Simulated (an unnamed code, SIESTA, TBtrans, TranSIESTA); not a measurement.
**Rh(111) with the stacking steps - - - -: electron transport**

Aim: how much does the transmission of Rh(111) with the stacking steps - - - - hang on the level of theory, and what does each level cost? The current runs along the third cell vector; the first and last atoms are layers of the leads.

Method: PBE, numerical atomic orbitals (DZP), PseudoDojo norm-conserving files converted to PSML; other levels are named step by step, in the first sound run; inputs show where later runs differ, in SIESTA 5.4.2, TranSIESTA 5.4.2, TBtrans 5.4.2 and the unnamed code.

### 1. Set-up

The cell holds 17 atoms: 17 Rh. Cell: a = 2.708 Å, b = 2.708 Å, c = 37.591 Å, α = 90.0°, β = 90.0°, γ = 60.0°. Regions: left electrode layer, 3 atoms (3 Rh); scattering region, 11 atoms (11 Rh); right electrode layer, 3 atoms (3 Rh). The structure's axis is c.

As a file:

```xyz
17
Lattice="2.7082 0.0000 0.0000 1.3541 2.3454 0.0000 0.0000 0.0000 37.5913" Properties=species:S:1:pos:R:3 pbc="T T T"
Rh    0.0000    0.0000    1.1056
Rh    1.3541    0.7818    3.3169
Rh    2.7082    1.5636    5.5281
Rh    0.0000    0.0000    7.7394
Rh    1.3541    0.7818    9.9506
Rh    2.7082    1.5636   12.1619
Rh    1.3541    0.7818   14.3731
Rh    0.0000    0.0000   16.5844
Rh    2.7082    1.5636   18.7956
Rh    1.3541    0.7818   21.0069
Rh    2.7082    1.5636   23.2181
Rh    0.0000    0.0000   25.4294
Rh    1.3541    0.7818   27.6406
Rh    2.7082    1.5636   29.8519
Rh    0.0000    0.0000   32.0631
Rh    1.3541    0.7818   34.2744
Rh    2.7082    1.5636   36.4857
```

### 2. One principal layer of the lead

First the electrode alone: a periodic run of one principal layer, saved for the self-energies. Its Fermi level is the reference for all that follows.

The input, ELEC.fdf:

```
SystemLabel ELEC
NumberOfAtoms 3
NumberOfSpecies 1
%block ChemicalSpeciesLabel
  1 45 Rh
%endblock ChemicalSpeciesLabel
LatticeConstant 1.0 Ang
%block LatticeVectors
  2.708219 0.000000 0.000000
  1.354109 2.345386 0.000000
  0.000000 0.000000 6.633755
%endblock LatticeVectors
AtomicCoordinatesFormat Ang
%block AtomicCoordinatesAndAtomicSpecies
  0.000000 0.000000 1.105626 1
  1.354109 0.781795 3.316877 1
  2.708219 1.563591 5.528129 1
%endblock AtomicCoordinatesAndAtomicSpecies
XC.Functional GGA
XC.Authors PBE
PAO.BasisSize DZP
PAO.EnergyShift 0.01 Ry
PAO.SplitNorm 0.15
Mesh.Cutoff 300 Ry
ElectronicTemperature 300 K
Spin non-polarized
MaxSCFIterations 200
SCF.MustConverge true
SCF.DM.Tolerance 0.0001
SCF.H.Tolerance 0.001 eV
SCF.Mixer.Method Pulay
SCF.Mixer.Weight 0.05
SCF.Mixer.History 10
WriteMullikenPop 1
%block kgrid.MonkhorstPack
  10 0 0 0.0
  0 10 0 0.0
  0 0 14 0.0
%endblock kgrid.MonkhorstPack
Diag.ParallelOverK true
TS.HS.Save true
TS.DE.Save true
```

On the command line:

```sh
OMP_NUM_THREADS=1 mpirun -n 4 siesta ELEC.fdf > dzp.lead.out
```

Output:

```text
[set-up: chosen lines alone; mixer, timer, moment and ruler lines and repeats of a warning are left out throughout]
                           *  WELCOME TO SIESTA  *
reinit: Reading from file ELEC.fdf
reinit: System Label: ELEC
Semicore shell(s) with  8 electrons included in the valence for Rh
%block PAO.Basis                 # Define Basis set
# WARNING: This information might be incomplete!
Rh                    5                    # Species label, number of l-shells
 n=4   0   1                         # n, l, Nzeta
   2.635
   1.000
 n=5   0   2                         # n, l, Nzeta
   7.297      5.403
   1.000      1.000
 n=4   1   1                         # n, l, Nzeta
   2.985
   1.000
 n=5   1   1                         # n, l, Nzeta
   7.297
   1.000
 n=4   2   2                         # n, l, Nzeta
   4.772      3.173
   1.000      1.000
%endblock PAO.Basis
siesta: System type = bulk
initatomlists: Number of atoms, orbitals, and projectors:      3    57    54
redata: Spin configuration                          = none
redata: Mesh Cutoff                                 =   300.0000 Ry
redata: Max. number of SCF Iter                     =      200
Total number of electrons:    51.000000
siesta: k-grid: Number of k-points = 760
Attempting to read DM from file... Failed...
InitMesh: MESH = 30 x 30 x 72 = 64800
InitMesh: Mesh cutoff (required, used) =   300.000   325.573 Ry
[...]
iscf     Eharris(eV)        E_KS(eV)     FreeEng(eV)     dDmax    Ef(eV) dHmax(eV)
   scf:    1    -9536.334868    -9563.842358    -9563.849145  0.559254 -0.648019  9.566516
   scf:    2    -9567.253919    -9565.577622    -9565.584990  0.073238 -0.929451  8.491015
   scf:    3    -9574.593827    -9571.984480    -9571.993461  0.518503 -3.214007  0.125764
   scf:    4    -9571.987382    -9571.987808    -9571.996685  0.014478 -3.147985  0.137288
   scf:    5    -9571.989021    -9571.988486    -9571.997355  0.004695 -3.218385  0.022089
   scf:    6    -9571.988546    -9571.988521    -9571.997395  0.000928 -3.219198  0.011329
   scf:    7    -9571.988513    -9571.988519    -9571.997402  0.000516 -3.223856  0.000769
   scf:    8    -9571.988502    -9571.988511    -9571.997399  0.000321 -3.226416  0.005900
   scf:    9    -9571.988524    -9571.988518    -9571.997402  0.000343 -3.224550  0.000084
mix: Pulay -- inversion failed, > SVD [rank/size] 3 / 8
   scf:   10    -9571.988519    -9571.988518    -9571.997402  0.000008 -3.224629  0.000134
SCF Convergence by DM+H criterion
max |DM_out - DM_in|         :     0.0000082676
max |H_out - H_in|      (eV) :     0.0001336994
SCF cycle converged after 10 iterations
[...]
siesta: E_KS(eV) =            -9571.9885
[...]
Max    0.000007    constrained
[...]
siesta: Final energy (eV):
siesta:  Band Struct. =   -1559.755753
siesta:       Kinetic =    3160.759350
siesta:       Hartree =    1565.906330
siesta:         Edftu =       0.000000
siesta:       Eso     =       0.000000
siesta:    Ext. field =       0.000000
siesta:         Exch. =   -1450.779337
siesta:         Corr. =     -92.294585
siesta:     Bulk bias =       0.000000
siesta:   Exch.-corr. =   -1543.073922
siesta:  Ion-electron =   -6573.194441
siesta:       Ion-ion =   -6182.385835
siesta:       Ekinion =       0.000000
siesta: D3 dispersion =       0.000000
siesta:         Total =   -9571.988518
siesta:         Fermi =      -3.224629
[...]
WARNING: BASIS_ENTHALPY and BASIS_HARRIS_ENTHALPY files are deprecated. They will be removed in future releases.
[...]
Mulliken Atomic Populations:
Atom #   charge [q] valence [e]  Species
     1     0.000000   17.000000  Rh
     2     0.000000   17.000000  Rh
     3    -0.000000   17.000000  Rh
--------------------
 Total     0.000000
[...]
Job completed
Job completed
```

The job ended after 11 s (4 MPI ranks of Arm Neoverse V1, shared host; peak memory 0.68 GiB).

Numbers from this step:

```
free energy                                    : -9571.9974 eV
Fermi energy                                   : -3.225 eV
orbitals                                       : 57
largest coupling past the next principal layer : 0 eV
```

SIESTA lists orbital radii in bohr. The longest on the lead's atoms, 7.30 bohr, is 3.86 Å, so two such orbitals overlap up to 7.72 Å; the nearest atoms of layers two apart are 8.98 Å apart. The projectors of the pseudopotentials let the Hamiltonian reach a little farther than the overlap.

The open system couples each principal layer to its neighbours alone. The stored Hamiltonian has no element past the next layer.

### 3. The junction at zero bias, case PBE, DZP

This step: PBE, numerical atomic orbitals (DZP), PseudoDojo norm-conserving files converted to PSML; open system by non-equilibrium Green functions (TranSIESTA 5.4.2).

Now the junction itself. A periodic cycle gives a start, then the density is found from Green functions with open boundaries, summed on a complex contour that starts below the deepest valence shell.

The input, DEV.fdf:

```
SystemLabel DEV
NumberOfAtoms 17
NumberOfSpecies 1
%block ChemicalSpeciesLabel
  1 45 Rh
%endblock ChemicalSpeciesLabel
LatticeConstant 1.0 Ang
%block LatticeVectors
  2.708219 0.000000 0.000000
  1.354109 2.345386 0.000000
  0.000000 0.000000 37.591276
%endblock LatticeVectors
AtomicCoordinatesFormat Ang
%block AtomicCoordinatesAndAtomicSpecies
  0.000000 0.000000 1.105626 1
  1.354109 0.781795 3.316877 1
  2.708219 1.563591 5.528129 1
  0.000000 0.000000 7.739380 1
  1.354109 0.781795 9.950632 1
  2.708219 1.563591 12.161883 1
  1.354109 0.781795 14.373135 1
  0.000000 0.000000 16.584386 1
  2.708219 1.563591 18.795638 1
  1.354109 0.781795 21.006890 1
  2.708219 1.563591 23.218141 1
  0.000000 0.000000 25.429393 1
  1.354109 0.781795 27.640644 1
  2.708219 1.563591 29.851896 1
  0.000000 0.000000 32.063147 1
  1.354109 0.781795 34.274399 1
  2.708219 1.563591 36.485650 1
%endblock AtomicCoordinatesAndAtomicSpecies
XC.Functional GGA
XC.Authors PBE
PAO.BasisSize DZP
PAO.EnergyShift 0.01 Ry
PAO.SplitNorm 0.15
Mesh.Cutoff 300 Ry
ElectronicTemperature 300 K
Spin non-polarized
MaxSCFIterations 200
SCF.MustConverge true
SCF.DM.Tolerance 0.002
SCF.H.Tolerance 0.03 eV
TS.SCF.DM.Tolerance 0.0001
TS.SCF.H.Tolerance 2.205e-04 Ry
SCF.Mixer.Method Pulay
SCF.Mixer.Weight 0.05
SCF.Mixer.History 10
WriteMullikenPop 1
%block kgrid.MonkhorstPack
  10 0 0 0.0
  0 10 0 0.0
  0 0 2 0.0
%endblock kgrid.MonkhorstPack
%block TS.Elecs
  Left
  Right
%endblock TS.Elecs
%block TS.Elec.Left
  HS ELEC.TSHS
  DM-init bulk
  chemical-potential Left
  semi-inf-direction -A3
  electrode-position 1
  bulk true
  Eta 0.0001 eV
  Out-of-core true
  tbt.Out-of-core false
%endblock TS.Elec.Left
%block TS.Elec.Right
  HS ELEC.TSHS
  DM-init bulk
  chemical-potential Right
  semi-inf-direction +A3
  electrode-position end -1
  bulk true
  Eta 0.0001 eV
  Out-of-core true
  tbt.Out-of-core false
%endblock TS.Elec.Right
%block TS.ChemPots
  Left
  Right
%endblock TS.ChemPots
%block TS.ChemPot.Left
  mu V/2
  contour.eq
    begin
      C-Left
      T-Left
    end
%endblock TS.ChemPot.Left
%block TS.Contour.C-Left
  part circle
  from -100.0 eV + V/2 to -10 kT + V/2
  points 40
  method g-legendre
%endblock TS.Contour.C-Left
%block TS.Contour.T-Left
  part tail
  from prev to inf
  points 10
  method g-fermi
%endblock TS.Contour.T-Left
%block TS.ChemPot.Right
  mu -V/2
  contour.eq
    begin
      C-Right
      T-Right
    end
%endblock TS.ChemPot.Right
%block TS.Contour.C-Right
  part circle
  from -100.0 eV - V/2 to -10 kT - V/2
  points 40
  method g-legendre
%endblock TS.Contour.C-Right
%block TS.Contour.T-Right
  part tail
  from prev to inf
  points 10
  method g-fermi
%endblock TS.Contour.T-Right
TS.Elecs.Neglect.Principal true
TS.Contours.Eq.Pole 2.5 eV
%block TS.Contours.nEq
  neq
%endblock TS.Contours.nEq
%block TS.Contour.nEq.neq
  part line
  from -|V|/2 - 5 kT to |V|/2 + 5 kT
  delta 0.02 eV
  method mid-rule
%endblock TS.Contour.nEq.neq
Diag.ParallelOverK true
SaveElectrostaticPotential true
DM.UseSaveDM true
SolutionMethod transiesta
TS.Voltage 0 eV
TS.SCF.dQ.Converge false
TS.Contours.nEq.Eta 0.005 eV
```

On the command line:

```sh
OMP_NUM_THREADS=1 mpirun -n 4 siesta DEV.fdf > dzp.scf0.out
```

Output:

```text
[set-up: chosen lines alone; mixer, timer, moment and ruler lines and repeats of a warning are left out throughout]
                           *  WELCOME TO SIESTA  *
reinit: Reading from file DEV.fdf
reinit: System Label: DEV
Semicore shell(s) with  8 electrons included in the valence for Rh
# WARNING: This information might be incomplete!
siesta: System type = bulk
initatomlists: Number of atoms, orbitals, and projectors:     17   323   306
redata: Spin configuration                          = none
redata: Mesh Cutoff                                 =   300.0000 Ry
redata: Max. number of SCF Iter                     =      200
Total number of electrons:   289.000000
siesta: k-grid: Number of k-points = 116
Electrode: Left has very few k-points in the semi-infinite direction, at least 20 is recommended.
ts: Voltage                                         =    0.0000 Volts
ts: Electronic temperature                          =  300.000000 K
ts: Solution method                                 =    BTD
ts:           >> Electrodes <<
ts: >> Left
ts:   Semi-infinite direction for electrode         = negative wrt. E3
ts:   Chemical shift                                =    0.000000 eV
ts:   Electronic temperature                        =  300.000000 K
ts:   Bulk H, S in electrode region                 =    T
ts: >> Right
ts:   Semi-infinite direction for electrode         = positive wrt. E3
ts:   Chemical shift                                =    0.000000 eV
ts:   Electronic temperature                        =  300.000000 K
ts:   Bulk H, S in electrode region                 =    T
ts:            >> Residual contour <<
ts:    Number of poles                              =   16
ts:          >> Equilibrium contour <<
 Left principal cell is perfect!
 Right principal cell is perfect!
Attempting to read DM, EDM from TSDE file... Failed...
Attempting to read DM from file... Failed...
transiesta: Initialization run using siesta
InitMesh: MESH = 30 x 30 x 400 = 360000
InitMesh: Mesh cutoff (required, used) =   300.000   312.930 Ry
[...]
iscf     Eharris(eV)        E_KS(eV)     FreeEng(eV)     dDmax    Ef(eV) dHmax(eV)
   scf:    1   -54038.736112   -54194.916125   -54194.955184  0.602361 -0.637991 20.198507
   scf:    2   -53920.339091   -54109.664941   -54109.712712  0.153049 -1.266510190.831141
   scf:    3   -53792.457217   -54125.442613   -54125.484134  0.158851 -0.928962190.908833
   scf:    4   -54130.700300   -54128.473007   -54128.513852  0.033249 -0.790185183.122905
   scf:    5   -54277.178937   -54231.401142   -54231.448577  0.463811 -3.277611 40.569661
   scf:    6   -54208.106875   -54232.277603   -54232.328081  0.183525 -4.309234 47.038805
   scf:    7   -54235.965166   -54235.753080   -54235.803748  0.019827 -4.382518 36.511595
   scf:    8   -54242.425178   -54239.816206   -54239.866465  0.017193 -4.376998 19.985144
   scf:    9   -54240.724862   -54240.300393   -54240.350604  0.003732 -4.360218 15.690727
   scf:   10   -54231.918035   -54236.776354   -54236.826667  0.012837 -4.397681 34.077656
   scf:   11   -54227.137299   -54238.691989   -54238.743341  0.038128 -4.303775 27.316342
   scf:   12   -54240.582739   -54241.169220   -54241.219715  0.016408 -4.340624  3.160896
   scf:   13   -54241.101908   -54241.140640   -54241.191163  0.001495 -4.347306  4.839020
   scf:   14   -54241.217263   -54241.197359   -54241.247929  0.001714 -4.348442  0.901386
   scf:   15   -54241.200819   -54241.199628   -54241.250262  0.001127 -4.357798  0.375834
   scf:   16   -54241.191374   -54241.198143   -54241.248907  0.001466 -4.381621  0.986553
   scf:   17   -54241.202731   -54241.202302   -54241.253126  0.004721 -4.407701  0.111133
   scf:   18   -54241.202351   -54241.202353   -54241.253187  0.000240 -4.410376  0.043902
   scf:   19   -54241.202366   -54241.202361   -54241.253193  0.000140 -4.410441  0.042098
   scf:   20   -54241.202372   -54241.202367   -54241.253199  0.000078 -4.411258  0.019982
SCF Convergence by DM+H criterion
max |DM_out - DM_in|         :     0.0000782894
max |H_out - H_in|      (eV) :     0.0199821706
SCF cycle converged after 20 iterations
[...]
*  WELCOME TO TRANSIESTA  *
[...]
transiesta: Initializing bulk DM in electrodes.
[...]
transiesta: Charge distribution, target =    289.00000
Total charge                  [Q]  :    289.00011
Device                        [D]  :    186.49415
Left                          [E1] :    50.49311
Left                 / device [C1] :     0.50685
Right                         [E2] :    50.49311
Right                / device [C2] :     0.50600
Other                         [O]  :      0.50689
Excess charge                [dQ]  :  1.11881E-04
ts-q:         D        E1        C1        E2        C2         dQ
ts-q:   186.274    50.493     0.503    50.493     0.495 -0.235E+00
[...]
iscf     Eharris(eV)        E_KS(eV)     FreeEng(eV)     dDmax    Ef(eV) dHmax(eV)
ts-scf:    1   -61707.774184   -61711.436078   -61711.436078  0.007372 -4.411258 11.966357
ts-q:   195.948    50.493     0.696    50.493     0.705  0.984E+01
[... further lines left out ...]
ts-q:   186.450    50.493     0.510    50.493     0.511 -0.361E-01
ts-scf:    7   -61712.876852   -61712.906747   -61712.906747  0.000847 -4.411258  3.342961
ts-q:   186.462    50.493     0.509    50.493     0.508 -0.282E-01
ts-scf:    8   -61712.846415   -61712.869302   -61712.869302  0.000967 -4.411258  2.282404
ts-q:   186.468    50.493     0.509    50.493     0.510 -0.197E-01
ts-scf:    9   -61713.094395   -61712.973328   -61712.973328  0.000647 -4.411258  1.855938
ts-q:   186.481    50.493     0.508    50.493     0.508 -0.101E-01
ts-scf:   10   -61712.952258   -61712.957089   -61712.957089  0.000825 -4.411258  0.735094
ts-q:   186.492    50.493     0.507    50.493     0.506 -0.147E-02
ts-scf:   11   -61712.998786   -61712.973984   -61712.973984  0.000844 -4.411258  0.146732
ts-q:   186.498    50.493     0.507    50.493     0.506  0.419E-02
ts-scf:   12   -61713.145206   -61713.056970   -61713.056970  0.001397 -4.411258  0.469337
ts-q:   186.492    50.493     0.508    50.493     0.507 -0.195E-03
ts-scf:   13   -61713.083573   -61713.073196   -61713.073196  0.000271 -4.411258  0.007396
ts-q:   186.492    50.493     0.508    50.493     0.507 -0.707E-04
ts-scf:   14   -61713.081534   -61713.077291   -61713.077291  0.000059 -4.411258  0.009327
ts-q:   186.493    50.493     0.508    50.493     0.507  0.103E-03
ts-scf:   15   -61713.081301   -61713.079192   -61713.079192  0.000358 -4.411258  0.005127
ts-q:   186.493    50.493     0.508    50.493     0.506  0.475E-04
ts-scf:   16   -61713.063695   -61713.071476   -61713.071476  0.000137 -4.411258  0.001544
ts-q:   186.493    50.493     0.508    50.493     0.506  0.464E-04
ts-scf:   17   -61713.057071   -61713.064274   -61713.064274  0.000129 -4.411258  0.002572
ts-q:   186.493    50.493     0.508    50.493     0.506  0.424E-04
ts-scf:   18   -61713.063937   -61713.064108   -61713.064108  0.000011 -4.411258  0.002013
SCF Convergence by DM+H criterion
max |DM_out - DM_in|         :     0.0000105894
max |H_out - H_in|      (eV) :     0.0020128073
     Q(TS) - Q(dev)          :     0.0000423852
SCF cycle converged after 18 iterations
[...]
siesta: E_KS(eV) =           -54241.2217
[...]
Max    0.124072    constrained
[...]
Max    0.121519    constrained
[...]
transiesta: Charge distribution, target =    289.00000
Total charge                  [Q]  :    289.00004
Device                        [D]  :    186.49255
Left                          [E1] :    50.49311
Left                 / device [C1] :     0.50789
Right                         [E2] :    50.49311
Right                / device [C2] :     0.50649
Other                         [O]  :      0.50689
Excess charge                [dQ]  :  4.23852E-05
[...]
siesta: Final energy (eV):
siesta:  Band Struct. =   -9183.510555
siesta:       Kinetic =   17911.790487
siesta:       Hartree =    8528.758066
siesta:         Edftu =       0.000000
siesta:       Eso     =       0.000000
siesta:    Ext. field =       0.000000
siesta:         Exch. =   -8221.158913
siesta:         Corr. =    -523.007671
siesta:     Bulk bias =       0.000000
siesta:   Exch.-corr. =   -8744.166584
siesta:  Ion-electron =  -36904.282456
siesta:       Ion-ion =  -35033.321240
siesta:       Ekinion =       0.000000
siesta: D3 dispersion =       0.000000
siesta:         Total =  -54241.221727
ts:         E-dN  =       0.000000
ts:     Band Stru =   -5951.598738
ts:       Kinetic =   11596.046490
ts:      Ion-elec =  -38060.380840
ts:         Total =  -61713.064108
siesta:         Fermi =      -4.411258
siesta: Atomic forces (eV/Ang):
siesta:      1    0.000000    0.000000    0.003532
siesta:      2    0.000003    0.000001   -0.068431
siesta:      3   -0.000004   -0.000002   -0.075409
siesta:      4   -0.000002   -0.000001    0.020051
siesta:      5    0.000004    0.000003   -0.121519
siesta:      6   -0.000094   -0.000056   -0.002647
siesta:      7    0.000000    0.000001    0.112248
siesta:      8    0.000000   -0.000000   -0.003425
siesta:      9   -0.000000   -0.000000   -0.109377
siesta:     10    0.000094    0.000055    0.004805
siesta:     11   -0.000004   -0.000003    0.113570
siesta:     12    0.000002    0.000001   -0.065954
siesta:     13   -0.000003   -0.000002    0.006712
siesta:     14    0.000003    0.000001    0.006729
siesta:     15    0.000003    0.000001    0.124072
siesta:     16    0.000002    0.000001    0.058813
siesta:     17   -0.000002   -0.000001   -0.003358
siesta: ----------------------------------------
siesta:    Tot   -0.000000   -0.000001    0.000412
[...]
WARNING: BASIS_ENTHALPY and BASIS_HARRIS_ENTHALPY files are deprecated. They will be removed in future releases.
[...]
Mulliken Atomic Populations:
Atom #   charge [q] valence [e]  Species
     1    -0.000000   17.000000  Rh
     2     0.000096   16.999904  Rh
     3    -0.000598   17.000598  Rh
     4     0.000118   16.999882  Rh
     5     0.004419   16.995581  Rh
     6    -0.007905   17.007905  Rh
     7     0.004982   16.995018  Rh
     8    -0.002267   17.002267  Rh
     9     0.005034   16.994966  Rh
    10    -0.007961   17.007961  Rh
    11     0.004519   16.995481  Rh
    12    -0.000987   17.000987  Rh
    13     0.000287   16.999713  Rh
    14     0.000019   16.999981  Rh
    15     0.000174   16.999826  Rh
    16     0.000029   16.999971  Rh
    17    -0.000000   17.000000  Rh
--------------------
 Total    -0.000042
[...]
Job completed
Job completed
```

Wall time 3.9 min (4 MPI ranks); peak memory 1 GiB.

This step gave:

```
orbitals                         : 323
excess charge of the open region : 4.24e-5 e
```

The open region is not held to a fixed charge; it ends 4.2e-5 electron over neutrality, which is small.

(Continued in part 2 of 4.)

[Logs are printed without paths, hosts, clocks, repeated set-up lines and the standing remarks that a program may print on its own settings, such as how far it seeks lower states.]

[Hosts, paths, dates, database ids (printed as entryN), source tags and the programs' standing remarks are cut or masked in the printed files.]

[The hand estimate by Mott's formula is printed only where it lies within 25 % of the full integral.]
